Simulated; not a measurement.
**Surface bands of Ge(111)-(1x1)-Bi, top site, H below**

Which states of Ge(111)-(1x1)-Bi, top site, H below live at the surface?

Method: plane-wave DFT, PBE, built-in PAW, in the first sound run; inputs show where later runs differ.

### 1. Set-up

The cell holds 12 atoms: 1 H, 10 Ge and 1 Bi. Its edges and angles: a = 4.002 Å, b = 4.002 Å, c = 36.068 Å, α = 90.0°, β = 90.0°, γ = 120.0°. Vacuum lies along c.

### 2. Relaxation

The structure is relaxed first, because levels and dipoles at a surface follow the positions of the outer atoms.

input.yaml reads:

```yaml
crystal:
  lattice:
    - [4.00222438, 0.0, 0.0]
    - [-2.00111219, 3.46602799, 0.0]
    - [0.0, 0.0, 36.0681607254]
  atoms:
    - { symbol: H, position: [0.0, 0.0, 0.2495275561] }
    - { symbol: Ge, position: [0.0, 0.0, 0.2911154822] }
    - { symbol: Ge, position: [0.66666667, 0.33333333, 0.3137656704] }
    - { symbol: Ge, position: [0.66666667, 0.33333333, 0.3817162352] }
    - { symbol: Ge, position: [0.33333333, 0.66666667, 0.4043664235] }
    - { symbol: Ge, position: [0.33333333, 0.66666667, 0.4723169883] }
    - { symbol: Ge, position: [0.0, 0.0, 0.4949671766] }
    - { symbol: Ge, position: [0.0, 0.0, 0.5629177414] }
    - { symbol: Ge, position: [0.66666667, 0.33333333, 0.5855679296] }
    - { symbol: Ge, position: [0.66666667, 0.33333333, 0.6535184944] }
    - { symbol: Ge, position: [0.33333333, 0.66666667, 0.6761686827] }
    - { symbol: Bi, position: [0.33333333, 0.66666667, 0.7504724439] }
kpoints:
  mp_grid: { grid: [12, 12, 1] }
hamiltonian:
  xc: pbe
scf:
  occupations: { method: fermi_dirac, width: 0.1 }
  convergence: { dr2_threshold: 1.0e-08 }
efield:
  axis: 3
  dipole_correction: true
  ramp_position: 0.97
  ramp_width: 0.06
relax:
  f_tol: 0.01
  max_steps: 60
  constraints: [{ sites: [1, 2, 3, 4] }]
output:
  write_potential: true
  write_density: true
  volumetric_format: npy
```

Started as:

```
dft run input.yaml --threads 4 --pin off --max-ram 12288MiB --backend cpu --events-out ev --progress --plain --runs-dir out
```

Numbers of over 12 decimals in the logs are rounded to 6 here.

Log:

```text
Engine: dft, aarch64-unknown-linux-gnu
Pseudopotentials: kind: paw
Pseudopotential: H, paw, valence charge 1, recommended cutoff 420 eV (normal), H.paw
Pseudopotential: Ge, paw, valence charge 14, recommended cutoff 420 eV (normal), Ge.paw
Pseudopotential: Bi, paw, valence charge 15, recommended cutoff 420 eV (normal), Bi.paw
Functional definition: PBE
  parameter kappa = 0.804
  parameter beta = 0.066725
  exchange = pbe_x(kappa = kappa, mu = beta*pi^2/3)
  correlation = pbe_c(beta = beta)
Crystal: 12 atoms, lattice volume = 500.331 Å³
Basis set: ecut = 420 eV, 9841 PW (Γ), exchange–correlation on 54×54×486 points (8 copies of the dense FFT grid, shifted against one another)
Bands: 94, of which v1, the nominal top of the filled ones, is band 78 counted from 1 (77 counted from 0)
Symmetry: 6 space group operations
Space group: P3m1 (ITA 156), of the structure as read, at distance tolerance 7.9e-5 Å
k-points: 19 of 144 (time reversal used)
Non-local potential: H, projectors of the file, l = 0: 2, l = 1: 1
Non-local potential: Ge, projectors of the file, l = 0: 2, l = 1: 2, l = 2: 3, l = 3: 1
Non-local potential: Bi, projectors of the file, l = 0: 2, l = 1: 2, l = 2: 2, l = 3: 2
PAW form: soft (Blöchl's): semilocal exchange-correlation on the pseudo side does not see the compensation charge
PAW one-centre angular grid: H, 110 points (default); XC on 64 Gauss nodes
PAW one-centre angular grid: Ge, 590 points (default); XC on 64 Gauss nodes
PAW one-centre angular grid: Bi, 590 points (default); XC on 64 Gauss nodes
Initial density: superposition of atomic densities (neutral atoms: chi_scale 0, normalization atom), corrected by the library's trained network
Initial wavefunctions: pseudopotential atomic-orbital guess
Functional: x = pbe(κ = 0.804, μ = 0.219515), c = pbe(β = 0.066725)
SCF iter   1: F=—  HF=-55361.382499 eV  |F-HF|=—  |Δ(HF+E_count)|=         —  Δρ=1.46e-3  dr2=4.01e-2  ethr=1.77e-3  p=0.005 e·Å  D=1.68e-3 V/Å  ΔV_dip=-0.06 eV  dr2_dipole=1.34e-2  V_vac-E_F(+/−)=4.11/4.17 eV  ⟨swp⟩=6.5  Hψ=6744  notcnv=0  defer=22
efield: sawtooth ramp at fractional position 0.9700 (set: `efield.ramp_position`, or a place that a band, a saddle search or an elastic batch's reference lends), width 0.0600; the density the first Hamiltonian is built on has a dipole p = 0.005 e·Å; the dipole correction subtracts the counter field D = 1.68e-3 V/Å, which shifts the + side's vacuum level by -0.06 eV against the − side's; the planar-averaged density in the ramp window peaks in size at 3.1e-5 e/Å³
preconditioner: auto → LDOS  [metal: Δε(μ)=0.115 eV  Ē_g=21.974 eV  σ=0.100 eV  W_gap=0.27  n_scr=114 (ndim 8)  ℏωp=20.7 eV  f_vac=0.447  D(μ)=1.23/eV (n_scr^D=6)  β→1.0]
SCF iter   2: F=—  HF=-55361.426019 eV  |F-HF|=—  |Δ(HF+E_count)|=   4.35e-2  Δρ=2.11e-3  dr2=4.64e-1  ethr=2.57e-5  p=0.067 e·Å  D=2.43e-2 V/Å  ΔV_dip=-0.88 eV  dr2_dipole=1.94e-1  V_vac-E_F(+/−)=4.02/4.90 eV  ⟨swp⟩=3.0  Hψ=3028  notcnv=0  defer=64
SCF iter   3: F=—  HF=-55361.376064 eV  |F-HF|=—  |Δ(HF+E_count)|=   5.00e-2  Δρ=5.46e-4  dr2=1.28e-2  ethr=2.57e-5  p=-0.004 e·Å  D=-1.62e-3 V/Å  ΔV_dip=0.06 eV  dr2_dipole=2.98e-3  V_vac-E_F(+/−)=4.07/4.01 eV  ⟨swp⟩=3.2  Hψ=3811  notcnv=0  defer=60
SCF iter   4: F=—  HF=-55361.374741 eV  |F-HF|=—  |Δ(HF+E_count)|=   1.32e-3  Δρ=2.90e-4  dr2=3.88e-3  ethr=8.18e-6  p=0.009 e·Å  D=3.11e-3 V/Å  ΔV_dip=-0.11 eV  dr2_dipole=6.70e-4  V_vac-E_F(+/−)=4.10/4.21 eV  ⟨swp⟩=2.0  Hψ=2190  notcnv=0  defer=48
SCF iter   5: F=—  HF=-55361.374189 eV  |F-HF|=—  |Δ(HF+E_count)|=   5.52e-4  Δρ=1.01e-4  dr2=3.77e-4  ethr=2.48e-6  p=0.006 e·Å  D=2.10e-3 V/Å  ΔV_dip=-0.08 eV  dr2_dipole=1.85e-4  V_vac-E_F(+/−)=4.09/4.16 eV  ⟨swp⟩=2.0  Hψ=1984  notcnv=0  defer=48
SCF iter   6: F=—  HF=-55361.374148 eV  |F-HF|=—  |Δ(HF+E_count)|=   4.13e-5  Δρ=5.02e-5  dr2=9.15e-5  ethr=2.42e-7  p=0.007 e·Å  D=2.51e-3 V/Å  ΔV_dip=-0.09 eV  dr2_dipole=4.00e-5  V_vac-E_F(+/−)=4.09/4.18 eV  ⟨swp⟩=2.0  Hψ=2047  notcnv=0  defer=48
SCF iter   7: F=—  HF=-55361.373882 eV  |F-HF|=—  |Δ(HF+E_count)|=   2.66e-4  Δρ=1.69e-5  dr2=5.09e-6  ethr=5.86e-8  p=0.007 e·Å  D=2.62e-3 V/Å  ΔV_dip=-0.09 eV  dr2_dipole=3.17e-7  V_vac-E_F(+/−)=4.09/4.18 eV  ⟨swp⟩=2.0  Hψ=1991  notcnv=0  defer=48
SCF iter   8: F=—  HF=-55361.374047 eV  |F-HF|=—  |Δ(HF+E_count)|=   1.65e-4  Δρ=8.73e-6  dr2=1.09e-6  ethr=3.26e-9  p=0.007 e·Å  D=2.63e-3 V/Å  ΔV_dip=-0.09 eV  dr2_dipole=5.10e-7  V_vac-E_F(+/−)=4.09/4.18 eV  ⟨swp⟩=2.1  Hψ=2171  notcnv=0  defer=48
SCF iter   9: F=—  HF=-55361.374047 eV  |F-HF|=—  |Δ(HF+E_count)|=   4.71e-7  Δρ=3.45e-6  dr2=1.69e-7  ethr=6.96e-10  p=0.007 e·Å  D=2.60e-3 V/Å  ΔV_dip=-0.09 eV  dr2_dipole=9.88e-9  V_vac-E_F(+/−)=4.09/4.18 eV  ⟨swp⟩=2.0  Hψ=2019  notcnv=0  defer=48
SCF iter  10: F=—  HF=-55361.374047 eV  |F-HF|=—  |Δ(HF+E_count)|=   6.12e-8  Δρ=1.33e-6  dr2=2.11e-8  ethr=1.08e-10  p=0.007 e·Å  D=2.60e-3 V/Å  ΔV_dip=-0.09 eV  dr2_dipole=6.31e-12  V_vac-E_F(+/−)=4.09/4.18 eV  ⟨swp⟩=2.0  Hψ=2138  notcnv=0  defer=48
SCF iter  11: F=-55361.374047 eV  HF=-55361.374047 eV  |F-HF|=1.24e-9  |Δ(HF+E_count)|=   5.07e-9  Δρ=6.03e-7  dr2=4.29e-9  ethr=6.41e-12  p=0.007 e·Å  D=2.60e-3 V/Å  ΔV_dip=-0.09 eV  dr2_dipole=3.58e-11  V_vac-E_F(+/−)=4.09/4.18 eV  ⟨swp⟩=9.0  Hψ=10530  notcnv=0
SCF 1 converged in 11 iterations: F = -55361.374047 eV  dr2 = 4.29e-9
  greatest PAW one-centre occupation: 0.998 electrons in one spin orbital (limit 2), on the Ge atom at site 9 (counted from 0), in its partial waves of l = 2
relax step   1: F+E_penalty+E_count = -55361.37404744 eV  Δ(F+E_penalty+E_count) = +0.000e0 eV  max|allowed force component| = 9.325e-1 eV/Å  Δτ_max = 0.0000 Å  (11 SCF iters, accepted)
Initial density: handed on by an earlier stage of this run
Initial wavefunctions: those handed on with the density
iter 1 solved again at ethr=4.48e-5 eV; its pass at ethr=3.10e-3 eV (dr2=6.99e-2 eV) is discarded
SCF iter   1: F=—  HF=-55361.444429 eV  |F-HF|=—  |Δ(HF+E_count)|=         —  Δρ=4.32e-3  dr2=7.32e-2  ethr=4.48e-5  p=0.007 e·Å  D=2.60e-3 V/Å  ΔV_dip=-0.09 eV  dr2_dipole=5.80e-3  V_vac-E_F(+/−)=4.10/4.19 eV  ⟨swp⟩=1.8  Hψ=6391  notcnv=0  defer=33
[...]
SCF iter  11: F=-55361.453778 eV  HF=-55361.453778 eV  |F-HF|=2.64e-9  |Δ(HF+E_count)|=  6.04e-10  Δρ=6.40e-7  dr2=5.70e-9  ethr=6.41e-12  p=0.015 e·Å  D=5.57e-3 V/Å  ΔV_dip=-0.20 eV  dr2_dipole=2.11e-11  V_vac-E_F(+/−)=4.04/4.24 eV  ⟨swp⟩=7.0  Hψ=9897  notcnv=0
SCF 3 converged in 11 iterations: F = -55361.453778 eV  dr2 = 5.70e-9
relax step   3: F+E_penalty+E_count = -55361.45377769 eV  Δ(F+E_penalty+E_count) = -1.334e-2 eV  max|allowed force component| = 7.287e-2 eV/Å  Δτ_max = 0.1033 Å  (11 SCF iters, accepted)
[...]
relax step   4: F+E_penalty+E_count = -55361.45432156 eV  Δ(F+E_penalty+E_count) = -5.439e-4 eV  max|allowed force component| = 3.835e-2 eV/Å  Δτ_max = 0.0262 Å  (9 SCF iters, accepted)
SCF iter   1: F=—  HF=-55361.454550 eV  |F-HF|=—  |Δ(HF+E_count)|=         —  Δρ=1.81e-4  dr2=9.05e-5  ethr=5.91e-7  p=0.015 e·Å  D=5.60e-3 V/Å  ΔV_dip=-0.20 eV  dr2_dipole=2.87e-9  V_vac-E_F(+/−)=4.04/4.24 eV  ⟨swp⟩=2.2  Hψ=2893  notcnv=0  defer=61
efield: sawtooth ramp at fractional position 0.9700 (set: `efield.ramp_position`, or a place that a band, a saddle search or an elastic batch's reference lends), width 0.0600; the density the first Hamiltonian is built on has a dipole p = 0.015 e·Å; the dipole correction subtracts the counter field D = 5.60e-3 V/Å, which shifts the + side's vacuum level by -0.20 eV against the − side's; the planar-averaged density in the ramp window peaks in size at 6.8e-6 e/Å³
preconditioner: auto → LDOS  [metal: Δε(μ)=0.085 eV  Ē_g=21.919 eV  σ=0.100 eV  W_gap=0.21  n_scr=114 (ndim 8)  ℏωp=20.7 eV  f_vac=0.436  D(μ)=1.34/eV (n_scr^D=6)  β→1.0]
SCF iter   2: F=—  HF=-55361.454282 eV  |F-HF|=—  |Δ(HF+E_count)|=   2.68e-4  Δρ=5.30e-5  dr2=1.20e-4  ethr=5.80e-8  p=0.015 e·Å  D=5.42e-3 V/Å  ΔV_dip=-0.20 eV  dr2_dipole=8.55e-7  V_vac-E_F(+/−)=4.04/4.24 eV  ⟨swp⟩=2.9  Hψ=3678  notcnv=0  defer=61
SCF iter   3: F=—  HF=-55361.454290 eV  |F-HF|=—  |Δ(HF+E_count)|=   8.23e-6  Δρ=4.76e-5  dr2=1.82e-4  ethr=5.80e-8  p=0.016 e·Å  D=5.87e-3 V/Å  ΔV_dip=-0.21 eV  dr2_dipole=2.23e-5  V_vac-E_F(+/−)=4.04/4.25 eV  ⟨swp⟩=2.1  Hψ=3179  notcnv=0  defer=61
SCF iter   4: F=—  HF=-55361.454267 eV  |F-HF|=—  |Δ(HF+E_count)|=   2.37e-5  Δρ=1.84e-5  dr2=1.21e-5  ethr=5.80e-8  p=0.015 e·Å  D=5.54e-3 V/Å  ΔV_dip=-0.20 eV  dr2_dipole=1.06e-7  V_vac-E_F(+/−)=4.04/4.24 eV  ⟨swp⟩=2.0  Hψ=1945  notcnv=0  defer=61
SCF iter   5: F=—  HF=-55361.454431 eV  |F-HF|=—  |Δ(HF+E_count)|=   1.64e-4  Δρ=5.33e-6  dr2=1.28e-6  ethr=7.74e-9  p=0.015 e·Å  D=5.59e-3 V/Å  ΔV_dip=-0.20 eV  dr2_dipole=1.72e-8  V_vac-E_F(+/−)=4.04/4.24 eV  ⟨swp⟩=2.0  Hψ=1981  notcnv=0  defer=61
SCF iter   6: F=—  HF=-55361.454430 eV  |F-HF|=—  |Δ(HF+E_count)|=   1.84e-7  Δρ=1.43e-6  dr2=2.46e-8  ethr=8.21e-10  p=0.015 e·Å  D=5.56e-3 V/Å  ΔV_dip=-0.20 eV  dr2_dipole=1.58e-10  V_vac-E_F(+/−)=4.04/4.24 eV  ⟨swp⟩=2.0  Hψ=1996  notcnv=0  defer=61
SCF iter   7: F=-55361.454431 eV  HF=-55361.454430 eV  |F-HF|=5.88e-9  |Δ(HF+E_count)|=   1.45e-8  Δρ=6.56e-7  dr2=3.68e-9  ethr=6.41e-12  p=0.015 e·Å  D=5.55e-3 V/Å  ΔV_dip=-0.20 eV  dr2_dipole=5.00e-12  V_vac-E_F(+/−)=4.04/4.24 eV  ⟨swp⟩=8.9  Hψ=10582  notcnv=0
SCF 5 converged in 7 iterations: F = -55361.454431 eV  dr2 = 3.68e-9
relax step   5: F+E_penalty+E_count = -55361.45443050 eV  Δ(F+E_penalty+E_count) = -1.089e-4 eV  max|allowed force component| = 3.102e-3 eV/Å  Δτ_max = 0.0047 Å  (7 SCF iters, accepted)
NSCF: frozen V_eff on 19 k-points
the band table was solved once a step of the walk had ended and its energy, with any forces and stress, was formed, with the checks that follow a solve (8526 applications of the Hamiltonian). They found nothing against the state; the energy, forces and stress were not computed again (output.eigenvalues in the input reference)
WARN: The output density's exchange-correlation potential varies sharply where the density is thin. Do not read a vacuum level from v_tot or v_xc, or from such a field of the output density. On a cell that repeats whose density bears no net charge and no dipole along the vacuum's axis use v_es (v_loc + v_h of the components); under efield.dipole_correction with no amplitude use v_es + v_field, which holds any externa [...]
SCF converged after 7 iterations
Free energy (F): -55361.454431 eV
Harris-Foulkes:  -55361.454430 eV  (|F-HF|=5.88e-9)
Internal energy: -55361.413282 eV  (E = F + TS)
E sigma→0 (E₀):  -55361.433856 eV
Entropy (-TS):   -0.041149 eV (-3.429 meV/atom)
Fermi energy:    2.555885 eV
Dipole field:    D = 0.005556 V/Å  (p = 0.015363 e·Å, saw-weighted, corrected)
Work function:   Φ+ = 4.0393 eV   Φ− = 4.2396 eV
Levels:          The Fermi level and band energies are counted from a zero that moves with the ramp; work functions are not
--- Per-component energies (eV) ---
  E_band       = -2530.788634
  E_kinetic    = 1425.159275
  E_local      = -247801.074740  (includes V_loc(G=0)·N_el)
  E_nonlocal   = 4745.966432
  E_hartree    = 121656.615019
  E_xc         = -912.826893
  E_vxc        = -797.620668  (∫ρ·V_xc dr)
  E_paw        = -30862.335773  (= ΣΔE_a)
  E_vpaw       = -3416.106176  (= ΣTr[D̂ρ^β])
  E_aug_tail   = 0.001495  (compensation charges beyond the density's cutoff)
  E_efield     = 0.000043  (sawtooth field / dipole correction)
  E_vefield    = -0.337783  (∫n·V_field dr)
  E_ewald      = 96387.081860
  E_smearing   = -0.041149  (= −TS)
  E_closure    = -0.000000  (closes the sum)
  Σ components = -55361.454431   (vs F -55361.454431, Δ=0.00e0)
--- Forces (eV/Å), atoms counted from 1 ---
  atom   1  H     -0.00000000    -0.00000000     0.00002003
  atom   2  Ge     0.00000000     0.00000000    -0.00817336
  atom   3  Ge     0.00000000    -0.00000000    -0.19897002
  atom   4  Ge    -0.00000000     0.00000000    -0.07092356
  atom   5  Ge    -0.00000000    -0.00000000     0.27749863
  atom   6  Ge     0.00000000     0.00000000     0.00310236
  atom   7  Ge     0.00000000    -0.00000000    -0.00062805
  atom   8  Ge    -0.00000000     0.00000000    -0.00104794
  atom   9  Ge     0.00000000    -0.00000000    -0.00014874
  atom  10  Ge     0.00000000     0.00000000     0.00017638
  atom  11  Ge     0.00000000    -0.00000000    -0.00039333
  atom  12  Bi    -0.00000000     0.00000000    -0.00046683
  max |Σ_I F_I| component: 4.55e-5 eV/Å
--- Band table (eV; the first three rows and the last of 19) ---
  k-point 0: bands = [... 74 lower, 2.2890, 2.6056, 2.6056, 2.8907, 2.9542, 3.2406, 3.4966, 3.5950, ... 12 higher]
  k-point 1: bands = [... 74 lower, 1.9060, 2.1508, 2.4755, 3.5784, 3.6934, 3.9718, 4.1262, 4.3012, ... 12 higher]
  k-point 2: bands = [... 74 lower, 1.6619, 1.8111, 2.1487, 3.0938, 3.7955, 4.3075, 4.3680, 4.5198, ... 12 higher]
  k-point 18: bands = [... 74 lower, 0.0913, 0.1023, 0.7378, 1.1731, 1.2457, 4.3637, 4.4280, 4.4926, ... 12 higher]
--- Relaxed structure (5 steps of the walk, 5 accepted, 0 SCFs on fresh bases) ---
  F+E_penalty+E_count = -55361.45443050 eV   max|allowed force component| = 3.102e-3 eV/Å
  atoms:
    - { symbol: H, position: [-1.3615597174673895e-18, -6.100039088941636e-19, 0.247944] }
    - { symbol: Ge, position: [0.0, 0.0, 0.2911154822] }
    - { symbol: Ge, position: [0.666667, 0.333333, 0.3137656704] }
    - { symbol: Ge, position: [0.666667, 0.333333, 0.3817162352] }
    - { symbol: Ge, position: [0.333333, 0.666667, 0.404366] }
    - { symbol: Ge, position: [0.333333, 0.666667, 0.473340] }
    - { symbol: Ge, position: [1.942368620388769e-18, 8.702170281259747e-19, 0.497227] }
    - { symbol: Ge, position: [2.789642346157209e-18, 1.2498113110586657e-18, 0.566163] }
    - { symbol: Ge, position: [0.666667, 0.333333, 0.590106] }
    - { symbol: Ge, position: [0.666667, 0.333333, 0.659210] }
    - { symbol: Ge, position: [0.333333, 0.666667, 0.683696] }
    - { symbol: Bi, position: [0.333333, 0.666667, 0.759210] }
```

Run time: 2.4 min. Hardware: 4 threads of Arm Neoverse V1, shared host; peak memory 1.6 GiB.

Relaxation path:

```tsv
step	energy less that of the first step (eV)	largest force component (eV/Å)
1	0.0000	0.9325
2	-0.0664	0.2565
3	-0.0797	0.0729
4	-0.0803	0.0384
5	-0.0804	0.0031
```

Forces are held to the 6 operations that the run works with; a distortion that breaks them can't arise in this run.

The atoms that moved most (Å):

```tsv
atom	dx	dy	dz	length
Bi12	0.000	0.000	0.315	0.315
Ge11	0.000	0.000	0.271	0.271
Ge10	0.000	0.000	0.205	0.205
Ge9	0.000	0.000	0.164	0.164
Ge8	0.000	0.000	0.117	0.117
Ge7	0.000	0.000	0.082	0.082
H1	0.000	0.000	-0.057	0.057
Ge6	0.000	0.000	0.037	0.037
```

Numbers from this step:

```
energy at zero smearing        : -55361.4339 eV
work function, upper face      : 4.039 eV
work function, lower face      : 4.240 eV
dipole along the normal        : 0.01536 e·Å
step between the vacuum levels : -0.2004 eV
```

The relaxation took 5 steps and lowered the energy by 0.080 eV; the largest force on the free atoms ends at 0.0031 eV/Å.

The work function of the upper face is 4.04 eV.

(Part 1 of 3 ends here.)

[Logs are printed without paths, hosts, clocks, repeated set-up lines and the standing remarks that a program may print on its own settings, such as how far it seeks lower states.]

[Hosts, paths, dates, database ids (printed as entryN), source tags and the programs' standing remarks are cut or masked in the printed files.]

[Maps of the electrostatic potential energy from the program leave out the sawtooth potential of an applied field or a dipole correction, so their vacuum need not be flat; planar profiles and work functions include it.]
